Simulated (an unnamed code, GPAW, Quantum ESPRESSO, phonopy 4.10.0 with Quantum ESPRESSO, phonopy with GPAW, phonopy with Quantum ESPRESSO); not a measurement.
## SrTlH3 (Pm-3m): what a setting does to phonons from forces

Which setting is enough for the force constants of SrTlH3 (Pm-3m)?

Calculated with Quantum ESPRESSO 7.5; DFT LDA, plane waves, GBRV ultrasoft pseudopotentials (first level).

The structure was built from a prototype and need not be the compound's stable phase.

## Step 1: Starting point

It takes space group Pm-3m (No. 221, cubic). The conventional cell has a = 4.959 Å, b = 4.959 Å, c = 4.959 Å, α = 90.00°, β = 90.00°, γ = 90.00°. Nearest to Tl lie 12 H at 3.51 Å. Sr has 6 H at 2.48 Å nearest. H has 2 Sr at 2.48 Å nearest. Farther neighbours are not listed.

## Step 2: A probe with smearing

A cheap run with smearing and empty bands tells whether the crystal has a gap, which sets the smearing width and the k meshes later on.

This step: DFT LDA, scalar-relativistic, plane waves, PAW; PAW set soft_1 (unnamed code).

Input file input.yaml:

```yaml
crystal:
  lattice:
    - [4.9588, 0.0, 0.0]
    - [0.0, 4.9588, 0.0]
    - [0.0, 0.0, 4.9588]
  atoms:
    - { symbol: Tl, position: [0.0, 0.0, 0.0] }
    - { symbol: Sr, position: [0.5, 0.5, 0.5] }
    - { symbol: H, position: [0.5, 0.5, 0.0] }
    - { symbol: H, position: [0.5, 0.0, 0.5] }
    - { symbol: H, position: [0.0, 0.5, 0.5] }
kpoints:
  mp_grid: { grid: [4, 4, 4] }
hamiltonian:
  xc: lda
  pseudopotentials: { kind: paw, paw: { folder: soft_1 }, xc_functional: pbe }
scf:
  occupations: { method: gaussian, width: 0.1 }
output:
  forces: true
  stress: true
  eigenvalues: true
```

Command:

```
> dft run input.yaml --threads 2 --pin off --max-ram 5120MiB --backend cpu --events-out ev --progress --plain --runs-dir out
```

Numbers of over 12 decimals in the logs are rounded to 6 here.

The program printed:

```text
Engine: dft, aarch64-unknown-linux-gnu
Pseudopotentials: kind: paw
Pseudopotential: Tl, paw, valence charge 13, recommended cutoff 420 eV (normal), soft_1/Tl.paw
Pseudopotential: Sr, paw, valence charge 10, recommended cutoff 420 eV (normal), soft_1/Sr.paw
Pseudopotential: H, paw, valence charge 1, recommended cutoff 420 eV (normal), soft_1/H.paw
Functional definition: SPW92
  exchange = slater_x
  correlation = pw_c
Crystal: 5 atoms, lattice volume = 121.935 Å³
Basis set: ecut = 420 eV, 2373 PW (Γ)
Bands: 18, of which v1, the nominal top of the filled ones, is band 13 counted from 1 (12 counted from 0)
Symmetry: 48 space group operations
Space group: Pm-3m (ITA 221), of the structure as read, at distance tolerance 5.0e-5 Å
k-points: 10 of 64
Non-local potential: Tl, projectors of the file, l = 0: 2, l = 1: 2, l = 2: 2, l = 3: 1
Non-local potential: Sr, projectors of the file, l = 0: 3, l = 1: 2, l = 2: 2
[...]
--- Forces (eV/Å), atoms counted from 1 ---
  atom   1  Tl    -0.00000000     0.00000000     0.00000000
  atom   2  Sr    -0.00000000     0.00000000    -0.00000000
  atom   3  H      0.00000000    -0.00000000    -0.00000000
  atom   4  H     -0.00000000    -0.00000000     0.00000000
  atom   5  H      0.00000000    -0.00000000     0.00000000
  max |Σ_I F_I| component: 1.36e-30 eV/Å
--- Stress (GPa, compression-positive) ---
       -4.436130       0.000000       0.000000
        0.000000      -4.436130      -0.000000
        0.000000       0.000000      -4.436130
  P = ⅓ Tr σ = -4.4361 GPa (-44.361 kbar)
--- Band table (eV; the first three rows and the last of 10) ---
  k-point 0: bands = [... 9 lower, -3.7018, 0.9550, 1.2084, 1.2084, 4.8376, 4.8376, 4.8376, 7.9509, ... 1 higher]
  k-point 1: bands = [... 9 lower, -3.4739, 0.2840, 1.2493, 1.5416, 4.8429, 4.8429, 5.4412, 8.0016, ... 1 higher]
  k-point 2: bands = [... 9 lower, -3.1799, -0.4030, 1.2918, 2.0568, 4.8353, 4.8353, 5.9652, 7.8825, ... 1 higher]
  k-point 9: bands = [... 9 lower, -2.6688, 1.7338, 1.7338, 1.7338, 3.0426, 3.0426, 3.0426, 6.6935, ... 1 higher]
[key lines of the parts left out:]
SCF converged after 8 iterations
Free energy (F): -14638.753105 eV
Fermi energy:    2.549664 eV
```

Elapsed: 1.1 s, on 2 threads of Arm Neoverse V1, shared host; peak memory 0.35 GiB; 2 s of CPU time.

Worked out from the results:

| Property | Result |
| --- | --- |
| pressure | -4.436 GPa |
| gap on the k-mesh | 0.9858 eV |
| volume per atom | 24.39 Å³ |

A gap of 0.99 eV opens on this mesh, so the crystal is taken as an insulator; the start stands at -4.4 GPa.

## Step 3: Relaxing the cell, Quantum ESPRESSO LDA

A level has its own equilibrium cell, which is sought here; levels that aren't relaxed below take the first one's cell. Plane waves with GBRV ultrasoft potentials: the basis doesn't move with the atoms and converges with the cutoff.

This step: DFT LDA, plane waves, GBRV ultrasoft pseudopotentials (Quantum ESPRESSO 7.5).

Input file relax.py:

```python
import os
import numpy as np
from ase.io import read, write
from ase.calculators.espresso import Espresso, EspressoProfile
from ase.constraints import FixSymmetry
from ase.optimize import BFGS
from ase.filters import FrechetCellFilter

def calculator(label):
    return Espresso(profile=EspressoProfile(command='mpirun -n 2 pw.x -nk 2', pseudo_dir=os.path.abspath('pseudo')), directory=label,
                    pseudopotentials={'Tl': 'Tl.upf', 'Sr': 'Sr.upf', 'H': 'H.upf'}, kpts=(6, 6, 6),
                    input_data=dict(ecutwfc=54.0, ecutrho=324.0, occupations='smearing', smearing='gaussian', degauss=0.002, conv_thr=1e-10,
                                    mixing_beta=0.7, electron_maxstep=200, tprnfor=True, tstress=True))

atoms = read('POSCAR')
atoms.set_constraint(FixSymmetry(atoms, symprec=1e-3))
atoms.calc = calculator('relax')
opt = BFGS(FrechetCellFilter(atoms), trajectory='relax.traj')
if not opt.run(fmax=0.002, steps=80):
    raise RuntimeError('relaxation not converged')
print('cell', atoms.cell.cellpar().round(4), 'volume per atom', round(atoms.get_volume() / len(atoms), 4))
```

Input file POSCAR:

```
Tl Sr H 
 1.0000000000000000
     4.9588000000000001    0.0000000000000000    0.0000000000000000
     0.0000000000000000    4.9588000000000001    0.0000000000000000
     0.0000000000000000    0.0000000000000000    4.9588000000000001
 Tl  Sr  H  
   1   1   3
Direct
  0.0000000000000000  0.0000000000000000  0.0000000000000000
  0.5000000000000000  0.5000000000000000  0.5000000000000000
  0.5000000000000000  0.5000000000000000  0.0000000000000000
  0.5000000000000000  0.0000000000000000  0.5000000000000000
  0.0000000000000000  0.5000000000000000  0.5000000000000000
```

Command:

```
> python relax.py
```

The program printed:

```text
[clock times left out]
Step          Energy          fmax
BFGS:    0    -2972.501696        0.692470
BFGS:    1    -2972.521747        0.680470
BFGS:    2    -2972.849578        0.429638
BFGS:    3    -2973.009393        0.118100
BFGS:    4    -2973.018069        0.010942
BFGS:    5    -2973.018492        0.002200
BFGS:    6    -2973.018595        0.000219
cell [ 4.507  4.507  4.507 90.    90.    90.   ] volume per atom 18.3101
```

Step by step:

| step | energy less that of the first step (eV) | volume (Å³) |
| --- | --- | --- |
| 1 | 0.0000 | 121.94 |
| 2 | -0.0201 | 121.21 |
| 3 | -0.3479 | 107.51 |
| 4 | -0.5077 | 95.35 |
| 5 | -0.5164 | 91.11 |
| 6 | -0.5168 | 91.46 |
| 7 | -0.5169 | 91.55 |

```
conventional cell, symmetrised  before  after   change
                         a (Å)   4.959  4.507   -9.1 %
                         b (Å)   4.959  4.507   -9.1 %
                         c (Å)   4.959  4.507   -9.1 %
              volume (Å³/atom)   24.39  18.31  -24.9 %
```

Final coordinates:

```xyz
5
Lattice="4.5070 0.0000 0.0000 0.0000 4.5070 0.0000 0.0000 0.0000 4.5070" Properties=species:S:1:pos:R:3 pbc="T T T"
Tl    0.0000    0.0000    0.0000
Sr    2.2535    2.2535    2.2535
H     2.2535    2.2535    0.0000
H     2.2535    0.0000    2.2535
H     0.0000    2.2535    2.2535
```

Worked out from the results:

* volume per atom: 18.31 Å³

The cutoff is raised for this step, since the stress converges more slowly than the forces and a low one would shrink the cell.

## Step 4: Displaced cells, Quantum ESPRESSO LDA (own cell)

At the zone centre all cells move alike, so single atoms of the unit cell are moved, by 0.02 Å along the few directions that symmetry leaves unlike. A plane-wave run of another program serves as the yardstick of the series.

Input file forces.py:

```python
import os
import numpy as np
from ase.io import read, write
from ase.calculators.espresso import Espresso, EspressoProfile
from glob import glob

def calculator(label):
    return Espresso(profile=EspressoProfile(command='mpirun -n 2 pw.x -nk 2', pseudo_dir=os.path.abspath('pseudo')), directory=label,
                    pseudopotentials={'Tl': 'Tl.upf', 'Sr': 'Sr.upf', 'H': 'H.upf'}, kpts=(6, 6, 6),
                    input_data=dict(ecutwfc=40.0, ecutrho=240.0, occupations='smearing', smearing='gaussian', degauss=0.002, conv_thr=1e-10,
                                    mixing_beta=0.7, electron_maxstep=200, tprnfor=True, tstress=False))

forces = []
for name in sorted(glob('POSCAR-*')):
    atoms = read(name, format='vasp')
    atoms.calc = calculator(name.replace('POSCAR', 'disp'))
    forces.append(atoms.get_forces())
    print(name, 'energy', round(atoms.get_potential_energy(), 6), 'eV  largest force', round(float(abs(forces[-1]).max()), 5), 'eV/A', flush=True)
np.save('forces.npy', np.array(forces))
```

Input file POSCAR:

```
Tl Sr H 
 1.0000000000000000
     4.5069973000000019    0.0000000000000000    0.0000000000000000
     0.0000000000000000    4.5069973000000019    0.0000000000000000
     0.0000000000000000    0.0000000000000000    4.5069973000000019
 Tl  Sr  H  
   1   1   3
Direct
  0.0000000000000000  0.0000000000000000  0.0000000000000000
  0.5000000000000000  0.5000000000000000  0.5000000000000000
  0.5000000000000000  0.5000000000000000  0.0000000000000000
  0.5000000000000000  0.0000000000000000  0.5000000000000000
  0.0000000000000000  0.5000000000000000  0.5000000000000000
```

Input file displace.py:

```python
import phonopy
from phonopy.interface.calculator import read_crystal_structure, write_supercells_with_displacements

cell, info = read_crystal_structure('POSCAR', interface_mode='vasp')
ph = phonopy.Phonopy(cell, supercell_matrix=[1, 1, 1], primitive_matrix='P')
ph.generate_displacements(distance=0.02)
write_supercells_with_displacements('vasp', ph.supercell, ph.supercells_with_displacements)
ph.save('phonopy_disp.yaml')
print(len(ph.supercells_with_displacements), 'displaced supercells of', len(ph.supercell), 'atoms')
```

Command:

```
> python displace.py
> python forces.py
```

The program printed:

```text
POSCAR-001 energy -2972.983033 eV  largest force 0.01908 eV/A
POSCAR-002 energy -2972.981554 eV  largest force 0.13657 eV/A
POSCAR-003 energy -2972.982391 eV  largest force 0.09623 eV/A
```

The largest force components lie between 0.019 and 0.14 eV/Å. The forces are taken at 40 Ry, well under the cutoff of the relaxation, so they carry a larger basis error.

## Step 5: Force constants by phonopy, Quantum ESPRESSO LDA (own cell)

Forces over shifts give the constants, symmetry fills in the rest, and the drift of the forces is removed so that the acoustic modes vanish at Γ.

Input file phonons.py:

```python
import numpy as np
import phonopy

ph = phonopy.load('phonopy_disp.yaml', produce_fc=False, is_nac=False)
f = np.load('forces.npy')
ph.forces = f - f.mean(axis=1, keepdims=True)
ph.produce_force_constants()
ph.symmetrize_force_constants()
ph.run_qpoints([[0, 0, 0]])
print('THz', np.round(ph.qpoints.frequencies[0], 3))
ph.set_irreps([0, 0, 0], degeneracy_tolerance=0.05)
ph.show_irreps()
```

Command:

```
> python phonons.py
```

The program printed:

```text
THz [-15.614 -15.614 -15.614 -13.596 -13.596 -13.596  -0.      0.      0.
   1.846   1.846   1.846  40.835  40.835  40.835]

-------------------------------
  Irreducible representations
-------------------------------
q-point: [0. 0. 0.]
Point group: m-3m
Point group at q-point: m-3m

Original rotation matrices:

     1         2         3         4         5         6
 --------  --------  --------  --------  --------  --------
  1  0  0  -1  0  0   0 -1  0   0  1  0  -1  0  0   1  0  0
  0  1  0   0 -1  0   1  0  0  -1  0  0   0 -1  0   0  1  0
  0  0  1   0  0 -1   0  0  1   0  0 -1   0  0  1   0  0 -1

     7         8         9        10        11        12
 --------  --------  --------  --------  --------  --------
  0  1  0   0 -1  0   1  0  0  -1  0  0   0 -1  0   0  1  0
 -1  0  0   1  0  0   0 -1  0   0  1  0  -1  0  0   1  0  0
  0  0  1   0  0 -1   0  0 -1   0  0  1   0  0 -1   0  0  1

    13        14        15        16        17        18
 --------  --------  --------  --------  --------  --------
 -1  0  0   1  0  0   0  1  0   0 -1  0   0  0  1   0  0 -1
  0  1  0   0 -1  0   1  0  0  -1  0  0   1  0  0  -1  0  0
  0  0 -1   0  0  1   0  0 -1   0  0  1   0  1  0   0 -1  0

    19        20        21        22        23        24
 --------  --------  --------  --------  --------  --------
  0  0  1   0  0 -1   0  0  1   0  0 -1   0  0  1   0  0 -1
  0 -1  0   0  1  0  -1  0  0   1  0  0   0  1  0   0 -1  0
  1  0  0  -1  0  0   0 -1  0   0  1  0  -1  0  0   1  0  0

    25        26        27        28        29        30
 --------  --------  --------  --------  --------  --------
  0  0 -1   0  0  1   0  0 -1   0  0  1   0  0 -1   0  0  1
  1  0  0  -1  0  0   0 -1  0   0  1  0  -1  0  0   1  0  0
  0 -1  0   0  1  0  -1  0  0   1  0  0   0  1  0   0 -1  0

    31        32        33        34        35        36
 --------  --------  --------  --------  --------  --------
  0  0 -1   0  0  1   0  1  0   0 -1  0   1  0  0  -1  0  0
[...]
37        38        39        40        41        42
 --------  --------  --------  --------  --------  --------
[...]
43        44        45        46        47        48
 --------  --------  --------  --------  --------  --------
[...]
Transformation matrix:

 1.000  0.000  0.000
 0.000  1.000  0.000
 0.000  0.000  1.000

Rotation matrices after transformation matrix:

     E         i        C4        S4       C4^2       sgh
 --------  --------  --------  --------  --------  --------
[...]
C4        S4       C4^2       sgh       C2        sgd
 --------  --------  --------  --------  --------  --------
[...]
C4^2       sgh       C2        sgd       C3        S6
 --------  --------  --------  --------  --------  --------
[...]
C2        sgd       C3        S6        C4        S4
 --------  --------  --------  --------  --------  --------
[...]
C3        S6        C2        sgd       C3        S6
 --------  --------  --------  --------  --------  --------
[...]
C4        S4        C3        S6        C4        S4
 --------  --------  --------  --------  --------  --------
[...]
0  1  0   0 -1  0   0  0  1   0  0 -1   0  0  1   0  0 -1
  1  0  0  -1  0  0   1  0  0  -1  0  0   0 -1  0   0  1  0

    C3        S6        C2        sgd       C3        S6
 --------  --------  --------  --------  --------  --------
  0 -1  0   0  1  0  -1  0  0   1  0  0   0 -1  0   0  1  0
  0  0  1   0  0 -1   0  0  1   0  0 -1   0  0 -1   0  0  1
 -1  0  0   1  0  0   0  1  0   0 -1  0   1  0  0  -1  0  0

    C2        sgd       C3        S6        C4        S4
 --------  --------  --------  --------  --------  --------
 -1  0  0   1  0  0   0  1  0   0 -1  0   1  0  0  -1  0  0
  0  0 -1   0  0  1   0  0 -1   0  0  1   0  0 -1   0  0  1
  0 -1  0   0  1  0  -1  0  0   1  0  0   0  1  0   0 -1  0

Character table:

  1 ( -15.614): T1u
    ( 3,   0.0) ( 3, 180.0) ( 1,   0.0) ( 1, 180.0) ( 1, 180.0) ( 1,   0.0)
    ( 1,   0.0) ( 1, 180.0) ( 1, 180.0) ( 1,   0.0) ( 1, 180.0) ( 1,   0.0)
    ( 1, 180.0) ( 1,   0.0) ( 1, 180.0) ( 1,   0.0) ( 0,   0.0) ( 0,   0.0)
    ( 1, 180.0) ( 1,   0.0) ( 0,   0.0) ( 0,   0.0) ( 1,   0.0) ( 1, 180.0)
    ( 0,   0.0) ( 0,   0.0) ( 1, 180.0) ( 1,   0.0) ( 0,   0.0) ( 0,   0.0)
    ( 1,   0.0) ( 1, 180.0) ( 0,   0.0) ( 0,   0.0) ( 1,   0.0) ( 1, 180.0)
    ( 0,   0.0) ( 0,   0.0) ( 1, 180.0) ( 1,   0.0) ( 0,   0.0) ( 0,   0.0)
    ( 1, 180.0) ( 1,   0.0) ( 0,   0.0) ( 0,   0.0) ( 1,   0.0) ( 1, 180.0)

  4 ( -13.596): T2u
    ( 3,   0.0) ( 3, 180.0) ( 1, 180.0) ( 1,   0.0) ( 1, 180.0) ( 1,   0.0)
    ( 1, 180.0) ( 1,   0.0) ( 1, 180.0) ( 1,   0.0) ( 1,   0.0) ( 1, 180.0)
    ( 1, 180.0) ( 1,   0.0) ( 1,   0.0) ( 1, 180.0) ( 0,   0.0) ( 0,   0.0)
    ( 1,   0.0) ( 1, 180.0) ( 0,   0.0) ( 0,   0.0) ( 1, 180.0) ( 1,   0.0)
    ( 0,   0.0) ( 0,   0.0) ( 1,   0.0) ( 1, 180.0) ( 0,   0.0) ( 0,   0.0)
    ( 1, 180.0) ( 1,   0.0) ( 0,   0.0) ( 0,   0.0) ( 1, 180.0) ( 1,   0.0)
    ( 0,   0.0) ( 0,   0.0) ( 1,   0.0) ( 1, 180.0) ( 0,   0.0) ( 0,   0.0)
    ( 1,   0.0) ( 1, 180.0) ( 0,   0.0) ( 0,   0.0) ( 1, 180.0) ( 1,   0.0)

  7 (   0.000): T1u
[...]
10 (   1.846): T1u
[...]
13 (  40.835): T1u
    ( 3,   0.0) ( 3, 180.0) ( 1,   0.0) ( 1, 180.0) ( 1, 180.0) ( 1,   0.0)
    ( 1,   0.0) ( 1, 180.0) ( 1, 180.0) ( 1,   0.0) ( 1, 180.0) ( 1,   0.0)
    ( 1, 180.0) ( 1,   0.0) ( 1, 180.0) ( 1,   0.0) ( 0,   0.0) ( 0,   0.0)
    ( 1, 180.0) ( 1,   0.0) ( 0,   0.0) ( 0,   0.0) ( 1,   0.0) ( 1, 180.0)
    ( 0,   0.0) ( 0,   0.0) ( 1, 180.0) ( 1,   0.0) ( 0,   0.0) ( 0,   0.0)
    ( 1,   0.0) ( 1, 180.0) ( 0,   0.0) ( 0,   0.0) ( 1,   0.0) ( 1, 180.0)
    ( 0,   0.0) ( 0,   0.0) ( 1, 180.0) ( 1,   0.0) ( 0,   0.0) ( 0,   0.0)
    ( 1, 180.0) ( 1,   0.0) ( 0,   0.0) ( 0,   0.0) ( 1,   0.0) ( 1, 180.0)
```

Worked out from the results:

```yaml
highest_optical_zone_centre_mode_no_lo_to_term: 1362 cm⁻¹
lowest_optical_zone_centre_mode: -520.8 cm⁻¹
```

No LO-TO term; unit eigenvectors of the mass-weighted matrix. The modes at Γ (shares of kinetic energy by element, %) (negative means imaginary):

| mode | frequency (cm⁻¹) | symmetry | Tl % | Sr % | H % |
| --- | --- | --- | --- | --- | --- |
| 1 | -520.8 | T1u | 1 | 0 | 99 |
| 2 | -520.8 | T1u | 1 | 0 | 99 |
| 3 | -520.8 | T1u | 1 | 0 | 99 |
| 4 | -453.5 | T2u | 0 | 0 | 100 |
| 5 | -453.5 | T2u | 0 | 0 | 100 |
| 6 | -453.5 | T2u | 0 | 0 | 100 |
| 7 | 0.0 | T1u | 69 | 30 | 1 |
| 8 | 0.0 | T1u | 69 | 30 | 1 |
| 9 | 0.0 | T1u | 69 | 30 | 1 |
| 10 | 61.6 | T1u | 30 | 69 | 1 |
| 11 | 61.6 | T1u | 30 | 69 | 1 |
| 12 | 61.6 | T1u | 30 | 69 | 1 |
| 13 | 1362.1 | T1u | 0 | 1 | 99 |
| 14 | 1362.1 | T1u | 0 | 1 | 99 |
| 15 | 1362.1 | T1u | 0 | 1 | 99 |

Displacements in mode 3 (-520.8 cm⁻¹), the largest set to 1:
```
Tl1  0.00  0.00 -0.01
Sr2  0.00  0.00  0.00
H3   0.00 -0.06  0.02
H4   0.00  0.00  1.00
H5   0.00 -0.06  1.00
```

Displacements in mode 15 (1362.1 cm⁻¹), the largest set to 1:
```
Tl1  0.00  0.00  0.00
Sr2  0.00  0.00 -0.01
H3   0.00  0.00  1.00
H4   0.00  0.01 -0.01
H5   0.00  0.00 -0.01
```

The lowest optical mode at Γ is imaginary, 521i cm⁻¹.

## Step 6: Displaced cells, grid spacing 0.13 Å

On a coarse grid the energy ripples as an atom moves between points, which second derivatives magnify. Atomic orbitals (dzp) on a grid make a smaller and less complete basis than plane waves.

This step: DFT LDA, scalar-relativistic, numerical atomic orbitals (dzp), GPAW PAW setups (GPAW 26.7.0).

Input file forces.py:

```python
import os
import numpy as np
from ase.io import read, write
from gpaw import GPAW, FermiDirac
from glob import glob
from ase.parallel import parprint, world

def calculator(label):
    return GPAW(mode='lcao', basis='dzp', h=0.13, xc='LDA', kpts={'size': (6, 6, 6), 'gamma': True},
                occupations=FermiDirac(0.01), convergence={'density': 1e-7}, maxiter=200, txt=label + '.txt')

forces = []
for name in sorted(glob('POSCAR-*')):
    atoms = read(name, format='vasp')
    atoms.calc = calculator(name.replace('POSCAR', 'disp'))
    forces.append(atoms.get_forces())
    parprint(name, 'energy', round(atoms.get_potential_energy(), 6), 'eV  largest force', round(float(abs(forces[-1]).max()), 5), 'eV/A', flush=True)
if world.rank == 0:
    np.save('forces.npy', np.array(forces))
```

POSCAR is that of step 4.

displace.py is that of step 4.

Command:

```
> python displace.py
> mpirun -n 2 gpaw python forces.py
```

The program printed:

```text

```

The run was cut off at its time limit.

The time allotted to this level ran out, so this level gives no phonons.

## Step 7: Forces on displaced atoms, grid spacing 0.28 Å

forces.py, as its differences from that of step 6:

```diff
@@ -8,3 +8,3 @@
 def calculator(label):
-    return GPAW(mode='lcao', basis='dzp', h=0.13, xc='LDA', kpts={'size': (6, 6, 6), 'gamma': True},
+    return GPAW(mode='lcao', basis='dzp', h=0.28, xc='LDA', kpts={'size': (6, 6, 6), 'gamma': True},
                 occupations=FermiDirac(0.01), convergence={'density': 1e-7}, maxiter=200, txt=label + '.txt')
```

POSCAR is that of step 6.

displace.py is that of step 6.

The program printed:

```text
POSCAR-001 energy -13.783498 eV  largest force 0.03622 eV/A
POSCAR-002 energy -13.782725 eV  largest force 0.12884 eV/A
POSCAR-003 energy -13.799201 eV  largest force 1.10618 eV/A
```

The largest force components lie between 0.036 and 1.1 eV/Å. The forces don't sum to zero: up to 1.1 eV/Å is left over, a ripple of the grid that the frequencies inherit.

[end of part 1 of 2]

[Host names and launcher messages were left out of these logs when they were recorded.]

[Logs are printed without paths, hosts, clocks, repeated set-up lines and the standing remarks that a program may print on its own settings, such as how far it seeks lower states.]

[Hosts, paths, dates, database ids (printed as entryN), source tags and the programs' standing remarks are cut or masked in the printed files.]
